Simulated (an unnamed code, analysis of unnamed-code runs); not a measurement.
# Migration in VPO5 (Cc): V_O hop (2.7 Å), charge 0, part 3 of 5

Wanted: path and barrier of a jump of O in VPO5 (Cc) at charge 0. The case: V_O hop (2.7 Å), in a cell of 28 host atoms with 1 O taken out.

unnamed code; plane-wave PAW DFT, PBEsol; nudged elastic band between two relaxed defect structures.

So far: Set-up; Relaxation of the start point, charge 0; Relaxation of the end point, charge 0.

## (4) Nudged elastic band, charge 0

7 movable images are laid between the ends on a pair-potential path, which keeps atoms from colliding in the first guess. Each image feels the true force across the path and a spring force along it. The highest image is set to climb to the top of the path.

This step: plane-wave PAW DFT, PBEsol; nudged elastic band between two relaxed defect structures.

q0.neb/input.yaml

```yaml
crystal:
  lattice:
    - [7.23135339, 0.0, 0.0231586]
    - [0.0, 7.01126236, 0.0]
    - [-3.25407702, 0.0, 6.49855959]
  atoms:
    - { symbol: V, position: [0.23818659, 0.73671949, 0.48166603] }
    - { symbol: V, position: [0.70714501, 0.22356625, 0.46029137] }
    - { symbol: V, position: [0.20249847, 0.27364534, 0.95346452] }
    - { symbol: V, position: [0.70764021, 0.76733766, 0.95776843] }
    - { symbol: P, position: [0.00923584, 0.87610376, 0.7610349] }
    - { symbol: P, position: [0.46861351, 0.41738479, 0.71535555] }
    - { symbol: P, position: [0.00554873, 0.11945608, 0.25377855] }
    - { symbol: P, position: [0.51491168, 0.61455819, 0.25475416] }
    - { symbol: O, position: [0.1714453, 0.01372518, 0.92178741] }
    - { symbol: O, position: [0.65782689, 0.51478663, 0.91112159] }
    - { symbol: O, position: [0.83394958, 0.99532241, 0.59758764] }
    - { symbol: O, position: [0.33758353, 0.50080491, 0.08958428] }
    - { symbol: O, position: [0.83815409, -0.00172837, 0.08546185] }
    - { symbol: O, position: [0.16755258, 0.98117789, 0.41489549] }
    - { symbol: O, position: [0.68595215, 0.48420831, 0.40623814] }
    - { symbol: O, position: [0.43523347, 0.73369754, 0.38504519] }
    - { symbol: O, position: [0.91866071, 0.24183413, 0.37159257] }
    - { symbol: O, position: [0.12212272, 0.24935951, 0.17326326] }
    - { symbol: O, position: [0.61303263, 0.75614478, 0.16274423] }
    - { symbol: O, position: [0.12226224, 0.74656118, 0.67481529] }
    - { symbol: O, position: [0.57282038, 0.27212906, 0.62502679] }
    - { symbol: O, position: [0.36628794, 0.28213056, 0.81682443] }
    - { symbol: O, position: [0.91760793, 0.74639119, 0.87133677] }
    - { symbol: O, position: [0.06564534, 0.61271786, 0.31130124] }
    - { symbol: O, position: [0.5231042, 0.14496202, 0.25906413] }
    - { symbol: O, position: [-0.00821552, 0.34415953, 0.77558053] }
    - { symbol: O, position: [0.51038293, 0.83617956, 0.75762191] }
basis:
  ecutwfc: 420
  xc_grid: 2
hamiltonian:
  xc: pbesol
kpoints:
  mp_grid: { grid: [1, 1, 1] }
scf:
  occupations: { method: fixed }
  max_iter: 60
output:
  forces: true
neb:
  images: 7
  f_tol: 0.05
  climbing: true
  initial_path: idpp
  max_iterations: 45
  order_check: false
  final_atoms:
    - { symbol: V, position: [0.22514546, 0.73775559, 0.45672535] }
    - { symbol: V, position: [0.70832923, 0.22706501, 0.4606361] }
[... 2 atom lines left out ...]
    - { symbol: P, position: [0.00504748, 0.86617444, 0.73363629] }
    - { symbol: P, position: [0.49425846, 0.38671897, 0.75792042] }
[... 3 atom lines left out ...]
    - { symbol: O, position: [0.66573681, 0.50912729, 0.92764858] }
[... 1 atom line left out ...]
    - { symbol: O, position: [0.34385941, 0.49547426, 0.07932744] }
[... 1 atom line left out ...]
    - { symbol: O, position: [0.17303526, 0.99047334, 0.43287873] }
[... 1 atom line left out ...]
    - { symbol: O, position: [0.4125582, 0.73344129, 0.36023997] }
[... 3 atom lines left out ...]
    - { symbol: O, position: [0.31759846, 0.52228495, 0.61988203] }
[... 1 atom line left out ...]
    - { symbol: O, position: [0.40825837, 0.24047837, 0.85682071] }
[... 1 atom line left out ...]
    - { symbol: O, position: [0.02096878, 0.65792372, 0.27663237] }
[... 1 atom line left out ...]
    - { symbol: O, position: [0.01461575, 0.33721988, 0.77480556] }
    - { symbol: O, position: [0.52038171, 0.84699313, 0.76808342] }
```

Started as:

```bash
$ dft run input.yaml --threads 4 --pin off --max-ram 7536MiB --backend cpu --events-out ev --progress --plain --runs-dir out
```

Numbers of over 12 decimals in the logs are rounded to 6 here.

What it wrote:

```text
[...]
Warning: neb: disabling space-group detection — the band's intermediate images generally break the endpoint symmetry, so no spatial operation reduces the k-mesh or symmetrises the density, except that a semilocal band can use its path's symmetry ahead of [...]
[...]
parallel-image band execution: 4 concurrent image workers
NEB image 0
Crystal: 27 atoms, lattice volume = 330.011 Å³
Basis set: ecut = 420 eV, 6445 PW (Γ), exchange–correlation on 100×96×100 points (8 copies of the dense FFT grid, shifted against one another)
Bands: 120, of which v1, the nominal top of the filled ones, is band 93 counted from 1 (92 counted from 0)
Symmetry: 1 space group operations
k-points: 1
[...]
SCF iter   1: F=—  HF=-25169.439693 eV  |F-HF|=—  |Δ(HF+E_count)|=         —  Δρ=1.74e-2  dr2=8.59e-1  ethr=1.77e-3  ⟨swp⟩=5.0  Hψ=407  notcnv=0  defer=25
[...]
SCF iter  14: F=-25169.251539 eV  HF=-25169.251539 eV  |F-HF|=2.06e-9  |Δ(HF+E_count)|=   4.89e-8  Δρ=3.30e-6  dr2=3.95e-8  ethr=5.38e-11  ⟨swp⟩=5.0  Hψ=378  notcnv=0
SCF 1 converged in 14 iterations: F = -25169.251539 eV  dr2 = 3.95e-8
[...]
NSCF: frozen V_eff on 1 k-points
NEB image 8
SCF iter   1: F=—  HF=-25169.377213 eV  |F-HF|=—  |Δ(HF+E_count)|=         —  Δρ=1.79e-2  dr2=9.18e-1  ethr=1.77e-3  ⟨swp⟩=5.0  Hψ=413  notcnv=0  defer=24
[...]
SCF iter  14: F=-25169.181616 eV  HF=-25169.181616 eV  |F-HF|=4.57e-8  |Δ(HF+E_count)|=   1.99e-8  Δρ=4.11e-6  dr2=6.84e-8  ethr=5.38e-11  ⟨swp⟩=5.0  Hψ=353  notcnv=0
SCF 2 converged in 14 iterations: F = -25169.181616 eV  dr2 = 6.84e-8
[...]
NEB end point (image 0): max|allowed force component| = 1.671e-2 eV/Å (the criterion of neb.relax_end_points is 1.000e-2)
NEB end point (image 8): max|allowed force component| = 1.696e-2 eV/Å (the criterion of neb.relax_end_points is 1.000e-2)
NEB image 1
SCF iter   1: F=—  HF=-25168.522649 eV  |F-HF|=—  |Δ(HF+E_count)|=         —  Δρ=1.78e-2  dr2=9.41e-1  ethr=1.77e-3  ⟨swp⟩=5.0  Hψ=429  notcnv=0  defer=24
[...]
SCF iter  14: F=-25168.316817 eV  HF=-25168.316817 eV  |F-HF|=8.52e-9  |Δ(HF+E_count)|=   5.14e-8  Δρ=3.37e-6  dr2=4.51e-8  ethr=5.38e-11  ⟨swp⟩=5.0  Hψ=359  notcnv=0
SCF 3 converged in 14 iterations: F = -25168.316817 eV  dr2 = 4.51e-8
NEB image 2
SCF iter   1: F=—  HF=-25167.072280 eV  |F-HF|=—  |Δ(HF+E_count)|=         —  Δρ=1.84e-2  dr2=1.05e0  ethr=1.77e-3  ⟨swp⟩=5.0  Hψ=410  notcnv=0  defer=23
[...]
SCF iter  14: F=-25166.827032 eV  HF=-25166.827032 eV  |F-HF|=2.66e-8  |Δ(HF+E_count)|=   5.85e-8  Δρ=4.00e-6  dr2=6.38e-8  ethr=5.38e-11  ⟨swp⟩=5.0  Hψ=368  notcnv=0
SCF 4 converged in 14 iterations: F = -25166.827032 eV  dr2 = 6.38e-8
NEB image 3
SCF iter   1: F=—  HF=-25166.103701 eV  |F-HF|=—  |Δ(HF+E_count)|=         —  Δρ=1.94e-2  dr2=1.20e0  ethr=1.77e-3  ⟨swp⟩=5.0  Hψ=410  notcnv=0  defer=23
[...]
SCF iter  15: F=-25165.825105 eV  HF=-25165.825105 eV  |F-HF|=5.04e-8  |Δ(HF+E_count)|=   3.42e-8  Δρ=4.73e-6  dr2=8.72e-8  ethr=5.38e-11  ⟨swp⟩=5.0  Hψ=362  notcnv=0
SCF 5 converged in 15 iterations: F = -25165.825105 eV  dr2 = 8.72e-8
NEB image 4
SCF iter   1: F=—  HF=-25165.912021 eV  |F-HF|=—  |Δ(HF+E_count)|=         —  Δρ=1.98e-2  dr2=1.28e0  ethr=1.77e-3  ⟨swp⟩=5.0  Hψ=410  notcnv=0  defer=23
[...]
SCF iter  15: F=-25165.622739 eV  HF=-25165.622739 eV  |F-HF|=1.96e-8  |Δ(HF+E_count)|=   1.17e-8  Δρ=4.26e-6  dr2=7.04e-8  ethr=5.38e-11  ⟨swp⟩=3.0  Hψ=378  notcnv=0
SCF 6 converged in 15 iterations: F = -25165.622739 eV  dr2 = 7.04e-8
NEB image 5
SCF iter   1: F=—  HF=-25166.426616 eV  |F-HF|=—  |Δ(HF+E_count)|=         —  Δρ=1.91e-2  dr2=1.14e0  ethr=1.77e-3  ⟨swp⟩=5.0  Hψ=409  notcnv=0  defer=24
[...]
SCF iter  15: F=-25166.163025 eV  HF=-25166.163025 eV  |F-HF|=1.36e-8  |Δ(HF+E_count)|=   2.26e-8  Δρ=3.59e-6  dr2=5.10e-8  ethr=5.38e-11  ⟨swp⟩=5.0  Hψ=347  notcnv=0
SCF 7 converged in 15 iterations: F = -25166.163025 eV  dr2 = 5.10e-8
NEB image 6
SCF iter   1: F=—  HF=-25167.419179 eV  |F-HF|=—  |Δ(HF+E_count)|=         —  Δρ=1.86e-2  dr2=1.04e0  ethr=1.77e-3  ⟨swp⟩=5.0  Hψ=409  notcnv=0  defer=23
[...]
SCF iter  14: F=-25167.186401 eV  HF=-25167.186401 eV  |F-HF|=7.90e-9  |Δ(HF+E_count)|=   3.91e-8  Δρ=2.97e-6  dr2=3.57e-8  ethr=5.38e-11  ⟨swp⟩=5.0  Hψ=369  notcnv=0
SCF 8 converged in 14 iterations: F = -25167.186401 eV  dr2 = 3.57e-8
NEB image 7
SCF iter   1: F=—  HF=-25168.629527 eV  |F-HF|=—  |Δ(HF+E_count)|=         —  Δρ=1.83e-2  dr2=9.85e-1  ethr=1.77e-3  ⟨swp⟩=6.0  Hψ=401  notcnv=0  defer=25
[...]
SCF iter  14: F=-25168.415238 eV  HF=-25168.415238 eV  |F-HF|=3.33e-8  |Δ(HF+E_count)|=   4.38e-8  Δρ=4.80e-6  dr2=8.87e-8  ethr=5.38e-11  ⟨swp⟩=5.0  Hψ=374  notcnv=0
SCF 9 converged in 14 iterations: F = -25168.415238 eV  dr2 = 8.87e-8
NEB iter   1: max|band force component| = 3.498e0 eV/Å  barrier→ = 3.6288 eV  barrier← = 3.5589 eV  Δτ_max = 0.2000 Å  (129 SCF iters)
NEB image 1
[...]
iter 1 solved again at ethr=9.79e-5 eV; its pass at ethr=3.10e-3 eV (dr2=1.82e-1 eV) is discarded
[...]
SCF iter  12: F=-25168.807278 eV  HF=-25168.807278 eV  |F-HF|=1.57e-8  |Δ(HF+E_count)|=   9.88e-8  Δρ=3.11e-6  dr2=3.52e-8  ethr=5.38e-11  ⟨swp⟩=5.0  Hψ=363  notcnv=0
SCF 10 converged in 12 iterations: F = -25168.807278 eV  dr2 = 3.52e-8
NEB image 2
[...]
SCF iter  13: F=-25167.662895 eV  HF=-25167.662895 eV  |F-HF|=5.67e-8  |Δ(HF+E_count)|=   1.90e-8  Δρ=4.35e-6  dr2=5.45e-8  ethr=5.38e-11  ⟨swp⟩=3.0  Hψ=416  notcnv=0
SCF 11 converged in 13 iterations: F = -25167.662895 eV  dr2 = 5.45e-8
NEB image 3
[...]
SCF iter  13: F=-25166.477173 eV  HF=-25166.477173 eV  |F-HF|=7.62e-8  |Δ(HF+E_count)|=   4.35e-8  Δρ=6.24e-6  dr2=8.26e-8  ethr=5.38e-11  ⟨swp⟩=4.0  Hψ=460  notcnv=0
SCF 12 converged in 13 iterations: F = -25166.477173 eV  dr2 = 8.26e-8
NEB image 4
[...]
SCF iter  13: F=-25166.232435 eV  HF=-25166.232435 eV  |F-HF|=3.57e-8  |Δ(HF+E_count)|=   3.18e-8  Δρ=4.91e-6  dr2=4.79e-8  ethr=5.38e-11  ⟨swp⟩=3.0  Hψ=418  notcnv=0
SCF 13 converged in 13 iterations: F = -25166.232435 eV  dr2 = 4.79e-8
NEB image 5
[...]
SCF iter  15: F=-25166.890747 eV  HF=-25166.890747 eV  |F-HF|=1.11e-8  |Δ(HF+E_count)|=   1.34e-9  Δρ=2.97e-6  dr2=2.84e-8  ethr=5.38e-11  ⟨swp⟩=2.0  Hψ=374  notcnv=0
SCF 14 converged in 15 iterations: F = -25166.890747 eV  dr2 = 2.84e-8
NEB image 6
[...]
NEB iter   6: max|band force component| = 5.052e-1 eV/Å  barrier→ = 2.7840 eV  barrier← = 2.7141 eV  Δτ_max = 0.0582 Å  (82 SCF iters)
NEB iter   7: max|band force component| = 4.755e-1 eV/Å  barrier→ = 2.7664 eV  barrier← = 2.6965 eV  CI = image 4  Δτ_max = 0.0596 Å  (82 SCF iters)
NEB iter   8: max|band force component| = 1.865e-1 eV/Å  barrier→ = 2.7803 eV  barrier← = 2.7104 eV  CI = image 4  Δτ_max = 0.0179 Å  (77 SCF iters)
NEB iter   9: max|band force component| = 1.297e-1 eV/Å  barrier→ = 2.7775 eV  barrier← = 2.7076 eV  CI = image 4  Δτ_max = 0.0281 Å  (71 SCF iters)
NEB iter  10: max|band force component| = 1.068e-1 eV/Å  barrier→ = 2.7742 eV  barrier← = 2.7043 eV  CI = image 4  Δτ_max = 0.0119 Å  (74 SCF iters)
NEB iter  11: max|band force component| = 6.123e-2 eV/Å  barrier→ = 2.7728 eV  barrier← = 2.7028 eV  CI = image 4  Δτ_max = 0.0129 Å  (63 SCF iters)
NEB iter  12: max|band force component| = 3.938e-2 eV/Å  barrier→ = 2.7717 eV  barrier← = 2.7017 eV  CI = image 4  Δτ_max = 0.0127 Å  (64 SCF iters)
NEB iter  13: max|band force component| = 1.231e-1 eV/Å  barrier→ = 2.7710 eV  barrier← = 2.7011 eV  CI = image 4  Δτ_max = 0.0197 Å  (9 SCF iters)
NEB iter  14: max|band force component| = 5.881e-2 eV/Å  barrier→ = 2.7708 eV  barrier← = 2.7008 eV  CI = image 4  Δτ_max = 0.0095 Å  (63 SCF iters)
NEB image 1
[...]
SCF iter   9: F=-25169.196192 eV  HF=-25169.196192 eV  |F-HF|=4.51e-9  |Δ(HF+E_count)|=   3.40e-9  Δρ=2.08e-6  dr2=1.42e-8  ethr=5.38e-11  ⟨swp⟩=4.0  Hψ=306  notcnv=0
SCF 95 converged in 9 iterations: F = -25169.196192 eV  dr2 = 1.42e-8
NEB image 2
[...]
SCF iter   9: F=-25168.819865 eV  HF=-25168.819865 eV  |F-HF|=4.37e-9  |Δ(HF+E_count)|=   8.29e-9  Δρ=2.71e-6  dr2=2.45e-8  ethr=5.38e-11  ⟨swp⟩=4.0  Hψ=316  notcnv=0
SCF 96 converged in 9 iterations: F = -25168.819865 eV  dr2 = 2.45e-8
NEB image 3
[...]
SCF iter   8: F=-25167.259316 eV  HF=-25167.259316 eV  |F-HF|=1.55e-8  |Δ(HF+E_count)|=   9.70e-8  Δρ=4.42e-6  dr2=6.79e-8  ethr=5.38e-11  ⟨swp⟩=4.0  Hψ=437  notcnv=0
SCF 97 converged in 8 iterations: F = -25167.259316 eV  dr2 = 6.79e-8
NEB image 4
[...]
SCF iter   9: F=-25166.480906 eV  HF=-25166.480906 eV  |F-HF|=1.80e-8  |Δ(HF+E_count)|=   1.86e-8  Δρ=3.64e-6  dr2=4.34e-8  ethr=5.38e-11  ⟨swp⟩=5.0  Hψ=359  notcnv=0
SCF 98 converged in 9 iterations: F = -25166.480906 eV  dr2 = 4.34e-8
NEB image 5
[...]
SCF iter   9: F=-25167.413163 eV  HF=-25167.413163 eV  |F-HF|=2.07e-8  |Δ(HF+E_count)|=   8.64e-9  Δρ=3.03e-6  dr2=2.89e-8  ethr=5.38e-11  ⟨swp⟩=5.0  Hψ=364  notcnv=0
SCF 99 converged in 9 iterations: F = -25167.413163 eV  dr2 = 2.89e-8
NEB image 6
[...]
SCF iter   9: F=-25168.888018 eV  HF=-25168.888018 eV  |F-HF|=1.53e-8  |Δ(HF+E_count)|=   3.23e-9  Δρ=2.73e-6  dr2=2.14e-8  ethr=5.38e-11  ⟨swp⟩=3.0  Hψ=402  notcnv=0
SCF 100 converged in 9 iterations: F = -25168.888018 eV  dr2 = 2.14e-8
NEB image 7
[...]
SCF iter   9: F=-25169.146796 eV  HF=-25169.146796 eV  |F-HF|=7.51e-9  |Δ(HF+E_count)|=   1.23e-9  Δρ=1.97e-6  dr2=1.04e-8  ethr=5.38e-11  ⟨swp⟩=4.0  Hψ=316  notcnv=0
SCF 101 converged in 9 iterations: F = -25169.146796 eV  dr2 = 1.04e-8
NEB image 1
[...]
NEB image 2
[...]
NEB image 3
[...]
NEB image 5
[...]
NEB image 6
[...]
NEB image 7
[...]
NEB image 4
[...]
the band table was solved once a step of the walk had ended and its energy, with any forces and stress, was formed, with the checks that follow a solve (650 applications of the Hamiltonian). They found nothing against the state; [...]
NEB iter  15: max|band force component| = 2.789e-2 eV/Å  barrier→ = 2.7706 eV  barrier← = 2.7007 eV  CI = image 4  Δτ_max = 0.0000 Å  (62 SCF iters)
SCF converged after 9 iterations
Free energy (F): -25166.480906 eV
[...]
Internal energy: -25166.480906 eV  (E = F + TS)
E sigma→0 (E₀):  -25166.480906 eV
Fermi energy:    5.267749 eV
[...]
--- Forces (eV/Å), atoms counted from 1 ---
  atom   1  V     -0.00160584    -0.00823580     0.00364743
  atom   2  V      0.00221760     0.00232460    -0.00357000
  [... 2 atoms left out ...]
  atom   5  P      0.00281687    -0.00011599     0.01475188
  atom   6  P      0.00776173     0.00475550     0.00599553
  [... 3 atoms left out ...]
  atom  10  O      0.00128523    -0.00067256     0.00210549
  [... 3 atoms left out ...]
  atom  14  O      0.00269745     0.00403296     0.00107798
  [... 1 atom left out ...]
  atom  16  O     -0.00230093    -0.00091812     0.00248494
  [... 3 atoms left out ...]
  atom  20  O     -0.01066726    -0.00744858    -0.01392526
  [... 1 atom left out ...]
  atom  22  O     -0.00421695     0.00196200     0.00019174
  [... 1 atom left out ...]
  atom  24  O      0.00437814    -0.00282428    -0.00311372
  [... 2 atoms left out ...]
  atom  27  O      0.00203112     0.00407733    -0.00066776
  max |Σ_I F_I| component: 6.82e-5 eV/Å
--- Band table (eV) ---
[...]
this run last wrote the band of iteration 15 to <dir>; this run last wrote the band within `neb.f_tol` of iteration 12 to <dir>
--- NEB band (9 images, 15 band iterations, 1147 SCF iterations) ---
  forward barrier  = 2.770633 eV
  backward barrier = 2.700710 eV
  climbing image's point = of an order that was not read
  energies are F+E_penalty+E_count in eV, relative to image 0
  image     s (Å)  Δ vs image 0  max|band force component| (eV/Å)
      0    0.0000      0.000000                                 —
      1    0.3984      0.055347                          2.097e-2
      2    0.7966      0.431675                          2.789e-2
      3    1.1948      1.992223                          2.445e-2
  *   4    1.5929      2.770633                          1.444e-2
      5    2.0529      1.838376                          2.326e-2
      6    2.5130      0.363521                          2.056e-2
      7    2.9733      0.104743                          2.531e-2
      8    3.4339      0.069923                                 —
  climbing-image geometry (image 4):
  cell:  # Å, volume = 330.0113 Å³
    - [7.23135339, 0.0, 0.0231586]
    - [0.0, 7.01126236, 0.0]
    - [-3.25407702, 0.0, 6.49855959]
  atoms:
    - { symbol: V, position: [0.209933, 0.728017, 0.446400] }
    - { symbol: V, position: [0.709897, 0.228927, 0.454847] }
    - { symbol: V, position: [0.205653, 0.264690, 0.960093] }
    - { symbol: V, position: [0.724571, 0.768025, 0.970519] }
    - { symbol: P, position: [0.001989, 0.873289, 0.747343] }
    - { symbol: P, position: [0.475555, 0.403238, 0.733657] }
    - { symbol: P, position: [0.019178, 0.117395, 0.266926] }
    - { symbol: P, position: [0.515424, 0.610482, 0.246405] }
    - { symbol: O, position: [0.172599, 0.005235, 0.914840] }
    - { symbol: O, position: [0.651284, 0.511864, 0.914944] }
    - { symbol: O, position: [0.818676, 1.004202, 0.605415] }
    - { symbol: O, position: [0.344414, 0.491700, 0.079967] }
    - { symbol: O, position: [0.854036, 0.000467, 0.094754] }
    - { symbol: O, position: [0.177676, 0.979878, 0.435195] }
    - { symbol: O, position: [0.697024, 0.487840, 0.394437] }
    - { symbol: O, position: [0.424146, 0.703062, 0.383570] }
    - { symbol: O, position: [0.931256, 0.240748, 0.382141] }
    - { symbol: O, position: [0.139288, 0.243353, 0.186849] }
    - { symbol: O, position: [0.596828, 0.767189, 0.156534] }
    - { symbol: O, position: [0.212648, 0.646607, 0.671215] }
    - { symbol: O, position: [0.569265, 0.283601, 0.616927] }
    - { symbol: O, position: [0.374161, 0.258296, 0.818495] }
    - { symbol: O, position: [0.923224, 0.735529, 0.863133] }
    - { symbol: O, position: [0.004575, 0.651534, 0.256631] }
    - { symbol: O, position: [0.527215, 0.148412, 0.253249] }
    - { symbol: O, position: [-0.004404, 0.342183, 0.787255] }
    - { symbol: O, position: [0.546290, 0.861928, 0.777973] }
```

Run time: 2.8 min. Hardware: 4 threads of Arm Neoverse V1, shared host; peak memory 1.1 GiB.

The column dr2 measures how far the density is from self-consistency, as an energy; F and HF (Harris–Foulkes) agree once it is small.

The path, image by image:

```
image  path (Å)  energy (eV)      O20: x, y, z (Å)
    0     0.000       0.0000  -1.312, 5.234, 4.388
    1     0.398       0.0553  -1.295, 5.178, 4.392
    2     0.797       0.4317  -1.175, 5.044, 4.423
    3     1.195       1.9922  -0.913, 4.788, 4.413
    4     1.593       2.7706  -0.646, 4.534, 4.367
    5     2.053       1.8384  -0.334, 4.235, 4.350
    6     2.513       0.3635  -0.033, 3.946, 4.260
    7     2.973       0.1047   0.137, 3.755, 4.114
    8     3.434       0.0699   0.280, 3.662, 4.036
```

Numbers from this step:

```
free energy      : -25166.4809 eV
barrier forward  : 2.771 eV
barrier backward : 2.701 eV
end less start   : 0.06992 eV
hop length       : 2.265 Å
```

Track of the atom that was set to move:

```
image   x (Å)  y (Å)  z (Å)  nearest neighbour  distance (Å)
    0  -1.312  5.234  4.388                  P          1.53
    1  -1.295  5.178  4.392                  P         1.538
    2  -1.175  5.044  4.423                  P         1.616
    3  -0.913  4.788  4.413                  V         1.793
    4  -0.646  4.534  4.367                  V         1.723
    5  -0.334  4.235   4.35                  V         1.755
    6  -0.033  3.946   4.26                  P         1.602
    7   0.137  3.755  4.114                  P         1.558
    8    0.28  3.662  4.036                  P          1.55
```

The band met its tolerance of 0.05 eV/Å after 15 iterations, with image 4 on top (the start counts as 0). O20, which moves farthest between the ends, has 1 P at 1.53 Å nearest at the start and 1 V at 1.72 Å at the top.

(Continued in part 4 of 5.)

[Logs are printed without paths, hosts, clocks, repeated set-up lines and the standing remarks that a program may print on its own settings, such as how far it seeks lower states.]

[Hosts, paths, dates, database ids (printed as entryN), source tags and the programs' standing remarks are cut or masked in the printed files.]
